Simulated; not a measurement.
# Calculated records

```xyz
5
Lattice="4.426 0.000 0.000 -2.213 3.833 0.000 0.000 0.000 4.994" Properties=species:S:1:pos:R:3 pbc="T T T" subject="A hypothetical structure for ZnCr2As2" method="DFT, PBE, plane-wave PAW, default files, scalar-relativistic, ferromagnetic start, cell and ions relaxed at zero pressure" program="unnamed code" settings="cutoff 420 eV, 8×8×4 k-mesh, Fermi-Dirac occupations, smearing width 0.05 eV, collinear spin, starting moments 0 0 0 3 3 μB" cost="1 run, 1.8 min in all on 4 threads of Arm Neoverse V1, shared host (the runs of this entry)" notes="The run is spin-polarised, with a total moment of 5.65 μB a cell (absolute 6.44)." space_group_relaxed="P-3m1" conventional_cell="a = 4.426, b = 4.426, c = 4.994 Å; α = 90.0°, β = 90.0°, γ = 120.0°" volume_per_atom="16.95 Å³ (guess 19.19)" total_moment="5.65 μB in the cell of 5 atoms"
As    2.213    1.278    1.520
As    0.000    2.555    3.474
Zn    0.000    0.000    0.000
Cr    2.213    1.278    4.039
Cr    0.000    2.555    0.956
```

[Logs are printed without paths, hosts, clocks, repeated set-up lines and the standing remarks that a program may print on its own settings, such as how far it seeks lower states.]

[Hosts, paths, dates, database ids (printed as entryN), source tags and the programs' standing remarks are cut or masked in the printed files.]
